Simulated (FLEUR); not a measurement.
# 3 ML Co on Ru(0001), 3 substrate layers: anisotropy by force theorems

Wanted: anisotropy for 3 ML Co on Ru(0001), 3 substrate layers, with the cost of each step.

Method: PBE; all-electron FLAPW film, Dirac cores, scalar-relativistic bands, in FLEUR MaX-R8.1.

**1. The starting structure**

The cell holds 6 atoms: 3 Ru and 3 Co. Its edges and angles: a = 2.706 Å, b = 2.706 Å, c = 24.249 Å, α = 90.0°, β = 90.0°, γ = 120.0°. Pseudomorphic film, hard-sphere layer spacings, unrelaxed. Vacuum lies along c.

As a file:

```xyz
6
Lattice="2.7058 0.0000 0.0000 -1.3529 2.3433 0.0000 0.0000 0.0000 24.2485" Properties=species:S:1:pos:R:3
Ru    0.0000    0.0000    7.0000
Ru    1.3529    0.7811    9.1408
Ru    0.0000    0.0000   11.2816
Co    1.3529    0.7811   13.3449
Co    0.0000    0.0000   15.2967
Co    1.3529    0.7811   17.2485
```

**2. The magnetic state**

The force theorems are single passes in this state's potential, so it has to be converged first.

No symmetry is used, so that later steps may turn the spins freely; k and −k are joined. FLEUR takes the sheet as a true film: the images along c are dropped, heights are typed in bohr, and the vacuum on both sides is semi-infinite. inpgen writes inp.xml from crystal.txt; cutoffs, mixing, functional, smearing and local orbitals are then set in the file. The k list scf (kpts.xml, not shown) is a Γ-centred 10×10×1 mesh; where the ranks do not divide the number of points, some are split in two of half the weight.

The input, inp.xml:

```
<?xml version="1.0" encoding="UTF-8" standalone="no"?>
<fleurInput fleurInputVersion="0.39">
   <comment>
      CoRu
   </comment>
   <calculationSetup>
      <cutoffs Kmax="3.66" Gmax="11.0" GmaxXC="11.0" numbands="0"/>
      <scfLoop itmax="150" minDistance="0.00002" maxIterBroyd="15" imix="Anderson" alpha="0.03" precondParam="0.0" spinf="2.0" sdNocoIR="T"/>
      <coreElectrons ctail="F" frcor="F" kcrel="0" coretail_lmax="0"/>
      <xcFunctional name="pbe" relativisticCorrections="F"/>
      <magnetism jspins="2" l_noco="F" l_ss="F">
         <qss>0.0 0.0 0.0</qss>
         <mtNocoParams l_mperp="F" l_mtNocoPot="F" l_relaxSQA="F" mag_mixing_scheme="0" mix_RelaxWeightOffD="1.0" l_constrained="F" mix_constr="1.0"/>
         <sourceFreeMag l_sourceFree="F" l_scaleMag="F" mag_scale="1.0"/>
      </magnetism>
      <soc l_soc="F" theta="0.0" phi="0.0" spav="F"/>
      <expertModes spex="0" secvar="F"/>
      <geometryOptimization l_f="F" forcealpha="1.0" forcemix="BFGS" epsdisp="0.00001" epsforce="0.00001"/>
      <ldaU l_linMix="F" mixParam="0.05" spinf="1.0"/>
   </calculationSetup>
   <cell>
      <bzIntegration valenceElectrons="93.0" mode="hist" fermiSmearingEnergy="0.00183747">
         <kPointListSelection listName="scf"/>
         <xi:include xmlns:xi="http://www.w3.org/2001/XInclude" href="kpts.xml"> </xi:include>
      </bzIntegration>
      <xi:include xmlns:xi="http://www.w3.org/2001/XInclude" href="sym.xml"> </xi:include>
      <filmLattice scale="1.0" dVac="24.97" dTilda="27.47">
         <bravaisMatrixFilm>
            <row-1>    5.1132214524806576    -0.0000001170874307</row-1>
            <row-2>   -2.5566106248470737     4.4281797315674236</row-2>
         </bravaisMatrixFilm>
         <vacuumEnergyParameters vacuum="1" spinUp="-.25" spinDown="-.25"/>
         <vacuumEnergyParameters vacuum="2" spinUp="-.25" spinDown="-.25"/>
      </filmLattice>
   </cell>
   <atomSpecies>
      <species name="Ruthenium (Ru)" element="Ru" atomicNumber="44">
         <mtSphere radius="2.4" gridPoints="793" logIncrement="0.016"/>
         <atomicCutoffs lmax="10" lnonsphr="8"/>
         <electronConfig flipSpins="F">
            <coreConfig>(1s1/2) (2s1/2) (2p1/2) (2p3/2) (3s1/2) (3p1/2) (3p3/2) (4s1/2) (3d3/2) (3d5/2)</coreConfig>
            <valenceConfig>(4p1/2) (4p3/2) (5s1/2) (4d3/2) (4d5/2)</valenceConfig>
            <stateOccupation state="(5s1/2)" spinUp="0.500000" spinDown="0.500000"/>
            <stateOccupation state="(4d3/2)" spinUp="1.400000" spinDown="1.400000"/>
            <stateOccupation state="(4d5/2)" spinUp="2.100000" spinDown="2.100000"/>
         </electronConfig>
         <energyParameters s="5" p="5" d="4" f="4"/>
         <lo type="SCLO" l="1" n="4" eDeriv="0"/>
      </species>
      <species name="Cobalt (Co2.000" element="Co" atomicNumber="27">
         <mtSphere radius="2.24" gridPoints="741" logIncrement="0.016"/>
         <atomicCutoffs lmax="8" lnonsphr="6"/>
         <electronConfig flipSpins="F">
            <coreConfig>(1s1/2) (2s1/2) (2p1/2) (2p3/2)</coreConfig>
            <valenceConfig>(3s1/2) (3p1/2) (3p3/2) (4s1/2) (3d3/2) (3d5/2)</valenceConfig>
            <stateOccupation state="(3d3/2)" spinUp="1.5" spinDown="1.3"/>
            <stateOccupation state="(3d5/2)" spinUp="3.0" spinDown="1.2"/>
         </electronConfig>
         <energyParameters s="4" p="4" d="3" f="4"/>
         <lo type="SCLO" l="0" n="3" eDeriv="0"/>
         <lo type="SCLO" l="1" n="3" eDeriv="0"/>
      </species>
   </atomSpecies>
   <atomGroups>
      <atomGroup species="Ruthenium (Ru)">
         <filmPos label="                   1">.0000000000 .0000000000 -9.6834724642</filmPos>
         <force calculate="T" relaxXYZ="TTT"/>
         <nocoParams  alpha="0.0" beta="0.0"/>
      </atomGroup>
      <atomGroup species="Ruthenium (Ru)">
         <filmPos label="                   2">-1.000/3.000 1.000/3.000 -5.6379353008</filmPos>
         <force calculate="T" relaxXYZ="TTT"/>
         <nocoParams  alpha="0.0" beta="0.0"/>
      </atomGroup>
      <atomGroup species="Ruthenium (Ru)">
         <filmPos label="                   3">.0000000000 .0000000000 -1.5923981375</filmPos>
         <force calculate="T" relaxXYZ="TTT"/>
         <nocoParams  alpha="0.0" beta="0.0"/>
      </atomGroup>
      <atomGroup species="Cobalt (Co2.000">
         <filmPos label="                   4">-1.000/3.000 1.000/3.000 2.3066884361</filmPos>
         <force calculate="T" relaxXYZ="TTT"/>
         <nocoParams  alpha="0.0" beta="0.0"/>
      </atomGroup>
      <atomGroup species="Cobalt (Co2.000">
         <filmPos label="                   5">.0000000000 .0000000000 5.9950804502</filmPos>
         <force calculate="T" relaxXYZ="TTT"/>
         <nocoParams  alpha="0.0" beta="0.0"/>
      </atomGroup>
      <atomGroup species="Cobalt (Co2.000">
         <filmPos label="                   6">-1.000/3.000 1.000/3.000 9.6834724642</filmPos>
         <force calculate="T" relaxXYZ="TTT"/>
         <nocoParams  alpha="0.0" beta="0.0"/>
      </atomGroup>
   </atomGroups>
   <output dos="F" band="F" slice="F">
      <bandDOS minEnergy="-.5*Htr" maxEnergy="0.5*Htr" sigma="0.015" storeEVData="T"/>
      <plotting iplot="0" polar="F">
         <plot TwoD="T" vec1="  1.0  0.0  0.0" vec2="  0.0  1.0  0.0" vec3="  0.0  0.0  1.0" zero="  0.0  0.0 -0.5" file="plot"/>
      </plotting>
      <moessbauerParams electricFieldGradient="F" isomerShift="F" coreHyperfine="F" valenceHyperfine="F"/>
   </output>
</fleurInput>
```

The input, crystal.txt:

```
CoRu
&input film=T cartesian=F /
2.70580026699  -0.00000006196  0.00000000000
-1.35290007984  2.34329179976  0.00000000000
0.00000000000  0.00000000000  1.00000000000
1.8897261246
1.0 1.0 1.0

6
44 0.00000000000  0.00000000000  -9.68347246424
44 0.66666666667  0.33333333333  -5.63793530085
44 0.00000000000  0.00000000000  -1.59239813747
27 0.66666666667  0.33333333333  2.30668843608 : 2.000
27 0.00000000000  0.00000000000  5.99508045016 : 2.000
27 0.66666666667  0.33333333333  9.68347246424 : 2.000

&kpt div1=10 div2=10 div3=1 gamma=T /
```

Launch:

```sh
OMP_NUM_THREADS=1 inpgen -f crystal.txt -nosym -noco > inpgen.log  # inp.xml is then edited as shown
OMP_NUM_THREADS=1 mpirun -n 4 fleur_MPI > fleur.log
```

Log:

```text
Welcome to FLEUR        (www.flapw.de)
      MaX-Release 8.1          (www.max-centre.eu)

 ========== k-point set info ==========
 Selected k-point list: scf
 k-point list type: mesh
 0 x 0 x 0
 Number of k points: 52

 ------------Calculation Setup---------------------------
 Number of MPI-tasks      :            4
 Number of PE/node        :            4
 Number of OMP-threads    :            1
 k-points in parallel     :            4
 pe's per k-point         :            1
 No of k-point loops      :           13
 Eigenvalue solver        :       lapack
 Number of basis functions:          561
 Approximate size of matrices (H+S) per k-point:         0.009 GB
 --------------------------------------------------------
 Iteration:     1   Distance:      41.72043186 me/bohr^3
 Iteration:     2   Distance:      97.68093636 me/bohr^3
 Iteration:     3   Distance:      67.39270031 me/bohr^3
 Iteration:     4   Distance:      52.51354586 me/bohr^3
 Iteration:     5   Distance:      62.19097515 me/bohr^3
 Iteration:     6   Distance:      62.01689611 me/bohr^3
 Iteration:     7   Distance:      62.55850789 me/bohr^3
 Iteration:     8   Distance:      31.62329419 me/bohr^3
 Iteration:     9   Distance:      48.27748204 me/bohr^3
 Iteration:    10   Distance:      30.38946082 me/bohr^3
[... 70 iterations left out ...]
 Iteration:    81   Distance:       0.00007413 me/bohr^3
 Iteration:    82   Distance:       0.00011181 me/bohr^3
 Iteration:    83   Distance:       0.00002827 me/bohr^3
 Iteration:    84   Distance:       0.00004469 me/bohr^3
 Iteration:    85   Distance:       0.00008050 me/bohr^3
 Iteration:    86   Distance:       0.00055287 me/bohr^3
 Iteration:    87   Distance:       0.00006221 me/bohr^3
 Iteration:    88   Distance:       0.00006976 me/bohr^3
 Iteration:    89   Distance:       0.00003728 me/bohr^3
 Iteration:    90   Distance:       0.00001375 me/bohr^3

 ********************************************************************
 Run finished successfully
 Stop message:
   all done
 ********************************************************************

--- out.xml (last complete iteration) ---
<iteration numberForCurrentRun="   90" overallNumber="   90">
         [... left out ...]
         <bandgap value="0.0221508324" units="eV"/>
         <sumValenceSingleParticleEnergies value="-108.1559432540" units="Htr"/>
         <FermiEnergy value="-0.1668423514" units="Htr"/>
         <valenceDensity>
            <mtCharges spin="1">
               <mtCharge atomType="1" total="6.1243909" s="0.1673054" p="3.1005569" d="2.8313002" f="0.0194282"/>
               <mtCharge atomType="2" total="6.1928834" s="0.1755350" p="3.1505574" d="2.8280482" f="0.0304495"/>
               <mtCharge atomType="3" total="6.2019564" s="0.1727159" p="3.1370528" d="2.8587838" f="0.0260985"/>
               <mtCharge atomType="4" total="8.6651772" s="1.1818961" p="3.1478614" d="4.3229482" f="0.0096498"/>
               <mtCharge atomType="5" total="8.7778486" s="1.1772545" p="3.1337484" d="4.4558432" f="0.0084546"/>
               <mtCharge atomType="6" total="8.7603800" s="1.1750785" p="3.0945893" d="4.4837440" f="0.0053530"/>
            </mtCharges>
            <mtCharges spin="2">
               <mtCharge atomType="1" total="6.1911308" s="0.1682508" p="3.1005257" d="2.8966540" f="0.0198362"/>
               <mtCharge atomType="2" total="6.2489584" s="0.1760907" p="3.1508597" d="2.8833801" f="0.0303334"/>
               <mtCharge atomType="3" total="6.2165790" s="0.1762359" p="3.1481709" d="2.8584617" f="0.0265740"/>
               <mtCharge atomType="4" total="7.1246282" s="1.1845482" p="3.1719774" d="2.7556774" f="0.0097451"/>
               <mtCharge atomType="5" total="6.9701239" s="1.1843688" p="3.1712604" d="2.6032749" f="0.0089464"/>
               <mtCharge atomType="6" total="6.8811148" s="1.1785525" p="3.1189435" d="2.5768671" f="0.0053412"/>
            </mtCharges>
            <spinDependentCharge spin="1" total="48.9268416" interstitial="4.0955259" mtSpheres="44.7226364" vacuum1="0.0439267" vacuum2="0.0647525"/>
            <spinDependentCharge spin="2" total="44.0731587" interstitial="4.3343639" mtSpheres="39.6325352" vacuum1="0.0393904" vacuum2="0.0668693"/>
            <totalCharge value="93.0000002512"/>
         </valenceDensity>
         [... left out ...]
         <allElectronCharges>
            <spinDependentCharge spin="1" total="108.9268416" interstitial="4.1021077" mtSpheres="104.7160547" vacuum1="0.0439267" vacuum2="0.0647525"/>
            <spinDependentCharge spin="2" total="104.0731587" interstitial="4.3409484" mtSpheres="99.6259506" vacuum1="0.0393904" vacuum2="0.0668693"/>
            <totalCharge value="213.0000002731"/>
         </allElectronCharges>
         <magneticMomentsInMTSpheres units="muBohr">
            <globalMagMoment atomType="1" vec="0.00000   0.00000  -0.06674"/>
            <localMagMoment atomType="1" vec="0.00000   0.00000  -0.06674"/>
            <globalMagMoment atomType="2" vec="0.00000   0.00000  -0.05608"/>
            <localMagMoment atomType="2" vec="0.00000   0.00000  -0.05608"/>
            <globalMagMoment atomType="3" vec="0.00000   0.00000  -0.01462"/>
            <localMagMoment atomType="3" vec="0.00000   0.00000  -0.01462"/>
            <globalMagMoment atomType="4" vec="0.00000   0.00000   1.54055"/>
            <localMagMoment atomType="4" vec="0.00000   0.00000   1.54055"/>
            <globalMagMoment atomType="5" vec="0.00000   0.00000   1.80772"/>
            <localMagMoment atomType="5" vec="0.00000   0.00000   1.80772"/>
            <globalMagMoment atomType="6" vec="0.00000   0.00000   1.87927"/>
            <localMagMoment atomType="6" vec="0.00000   0.00000   1.87927"/>
         </magneticMomentsInMTSpheres>
         <moessbauerParams unitsHFF="kG" unitsIS="e/bohr^3" unitsEFG="Htr/bohr^2">
         </moessbauerParams>
         <totalEnergy value="   -17775.9093375464" units="Htr">
            <sumOfEigenvalues value="   -10625.3945414607">
               <coreElectrons value="-10517.2385982067"/>
               <valenceElectrons value="-108.1559432540"/>
            </sumOfEigenvalues>
            <densityCoulombPotentialIntegral value="-28257.5908452605"/>
            <densityEffectivePotentialIntegral value="-29013.5033770391"/>
            <chargeDenXCDenIntegral value="-580.4465693542"/>
            <FockExchangeEnergyValence value="0.0000000000"/>
            <FockExchangeEnergyCore value="0.0000000000"/>
            <atomTypeDependentContributions atomType="1">
               <electronNucleiInteractionDifferentMTs value="5469.5791776945"/>
               <MadelungTerm value="-10.6762194618"/>
            </atomTypeDependentContributions>
            <atomTypeDependentContributions atomType="2">
               <electronNucleiInteractionDifferentMTs value="5470.8438062051"/>
               <MadelungTerm value="-9.1528502576"/>
            </atomTypeDependentContributions>
            <atomTypeDependentContributions atomType="3">
               <electronNucleiInteractionDifferentMTs value="5470.6120334278"/>
               <MadelungTerm value="-9.5364156332"/>
            </atomTypeDependentContributions>
            <atomTypeDependentContributions atomType="4">
               <electronNucleiInteractionDifferentMTs value="1666.6654847457"/>
               <MadelungTerm value="-4.7904411842"/>
            </atomTypeDependentContributions>
            <atomTypeDependentContributions atomType="5">
               <electronNucleiInteractionDifferentMTs value="1666.3611629105"/>
               <MadelungTerm value="-5.0651947069"/>
            </atomTypeDependentContributions>
            <atomTypeDependentContributions atomType="6">
               <electronNucleiInteractionDifferentMTs value="1665.7295245744"/>
               <MadelungTerm value="-5.7638703387"/>
            </atomTypeDependentContributions>
            <tkbTimesEntropy value="0.0022995239"/>
            <freeEnergy value="-17775.9116370703"/>
            <extrapolationTo0K value="-17775.9104873083"/>
         </totalEnergy>
         <densityConvergence units="me/bohr^3">
            <chargeDensity spin="1" distance="0.0000068145"/>
            <chargeDensity spin="2" distance="0.0000107311"/>
            <overallChargeDensity distance="0.0000115757"/>
            <spinDensity distance="0.0000137546"/>
         </densityConvergence>
      </iteration>
```

The job ended after 16 min (4 MPI ranks of Arm Neoverse V2, shared host; peak memory 1.4 GiB; 65 min of CPU time).

Spin moment in the muffin-tin sphere by atom:

```tsv
atom	spin moment in the muffin-tin sphere (μB)
Ru1	-0.07
Ru2	-0.06
Ru3	-0.01
Co4	1.54
Co5	1.81
Co6	1.88
```

This step gave:

| Quantity | Value |
| --- | --- |
| free energy | -483707.1974 eV |
| program's band gap on this mesh (in a metal only a level spacing) | 0.02215 eV |
| magnetization | 4.854 μB |
| final state | ferromagnetic, with opposed induced moments |

After 90 cycles the largest moment stands at 1.88 μB.

**3. Energy against the direction of the moments, rung 1**

Anisotropy is a small difference, so it is taken from sums over occupied states at a frozen potential, where most errors cancel.

One pass with spin–orbit coupling for each direction, from the saved density. The k list mae (kpts.xml, not shown) is a Γ-centred 17×17×1 mesh.

Changes to inp.xml since step 2:

```diff
@@ -6,4 +6,4 @@
    <calculationSetup>
-      <cutoffs Kmax="3.66" Gmax="11.0" GmaxXC="11.0" numbands="0"/>
-      <scfLoop itmax="150" minDistance="0.00002" maxIterBroyd="15" imix="Anderson" alpha="0.03" precondParam="0.0" spinf="2.0" sdNocoIR="T"/>
+      <cutoffs Kmax="3.66" Gmax="11.0" GmaxXC="11.0" numbands="189"/>
+      <scfLoop itmax="1" minDistance="0.00002" maxIterBroyd="15" imix="Anderson" alpha="0.03" precondParam="0.0" spinf="2.0" sdNocoIR="T"/>
       <coreElectrons ctail="F" frcor="F" kcrel="0" coretail_lmax="0"/>
@@ -15,3 +15,3 @@
       </magnetism>
-      <soc l_soc="F" theta="0.0" phi="0.0" spav="F"/>
+      <soc l_soc="T" theta="0.0" phi="0.0" spav="F"/>
       <expertModes spex="0" secvar="F"/>
@@ -22,3 +22,3 @@
       <bzIntegration valenceElectrons="93.0" mode="hist" fermiSmearingEnergy="0.00183747">
-         <kPointListSelection listName="scf"/>
+         <kPointListSelection listName="mae"/>
          <xi:include xmlns:xi="http://www.w3.org/2001/XInclude" href="kpts.xml"> </xi:include>
@@ -102,2 +102,5 @@
    </output>
+   <forceTheorem>
+      <MAE theta="0.0 1.5707963 1.5707963" phi="0.0 0.0 1.5707963"/>
+   </forceTheorem>
 </fleurInput>
```

Launch:

```sh
OMP_NUM_THREADS=1 mpirun -n 4 fleur_MPI -warn_only > fleur.log
```

Log:

```text
[banner, memory and clock lines left out]
Welcome to FLEUR        (www.flapw.de)
      MaX-Release 8.1          (www.max-centre.eu)

 ========== k-point set info ==========
 Selected k-point list: mae
 k-point list type: mesh
 0 x 0 x 0
 Number of k points: 292

 [... set-up left out ...]
 ********************************************************************
 Run finished successfully
 Stop message:
   Forcetheorem MAE
 ********************************************************************

--- out.xml (force theorem) ---
<Forcetheorem_MAE Angles="3" units="Htr">
            <Angle theta="0.0000000" phi="0.0000000" ev-sum="-108.170816891"/>
            <Angle theta="1.5707963" phi="0.0000000" ev-sum="-108.170813076"/>
            <Angle theta="1.5707963" phi="1.5707963" ev-sum="-108.170813117"/>
         </Forcetheorem_MAE>
```

The job ended after 4.6 min (4 MPI ranks; peak memory 2.6 GiB; 19 min of CPU time).

Anisotropy energies, by row:

```tsv
axis	x	y	z	band energy less the first axis' (meV a cell)
z	0	0	1	0
x	1	0	0	0.1038
y	0	1	0	0.1027
```

Shape anisotropy is not in these numbers.

**4. Anisotropy by the force theorem, rung 2**

A second rung shows how far the first can be trusted.

The k list mae (kpts.xml, not shown) is a Γ-centred 27×27×1 mesh.

inp.xml is that of step 3.

Log:

```text
[banner, memory and clock lines left out]
Welcome to FLEUR        (www.flapw.de)
      MaX-Release 8.1          (www.max-centre.eu)

 ========== k-point set info ==========
 Selected k-point list: mae
 k-point list type: mesh
 0 x 0 x 0
 Number of k points: 732

 [... set-up left out ...]
 ********************************************************************
 Run finished successfully
 Stop message:
   Forcetheorem MAE
 ********************************************************************

--- out.xml (force theorem) ---
<Forcetheorem_MAE Angles="3" units="Htr">
            <Angle theta="0.0000000" phi="0.0000000" ev-sum="-108.170905389"/>
            <Angle theta="1.5707963" phi="0.0000000" ev-sum="-108.170894908"/>
            <Angle theta="1.5707963" phi="1.5707963" ev-sum="-108.170894998"/>
         </Forcetheorem_MAE>
```

It took 12 min on 4 MPI ranks; peak memory 5.5 GiB; 46 min of CPU time.

Anisotropy energies, by row:

```tsv
axis	x	y	z	band energy less the first axis' (meV a cell)
z	0	0	1	0
x	1	0	0	0.2852
y	0	1	0	0.2828
```

(Continued in part 2 of 2.)

[Logs and program files are shortened in this print: banners, set-up blocks, solver, clock and traceback lines can be left out without a mark of their own.]

[Logs are printed without paths, hosts, clocks, repeated set-up lines and the standing remarks that a program may print on its own settings, such as how far it seeks lower states.]

[Hosts, paths, dates, database ids (printed as entryN), source tags and the programs' standing remarks are cut or masked in the printed files.]

[Where a cell is said to come from a database of computed structures, the database is the Materials Project.]
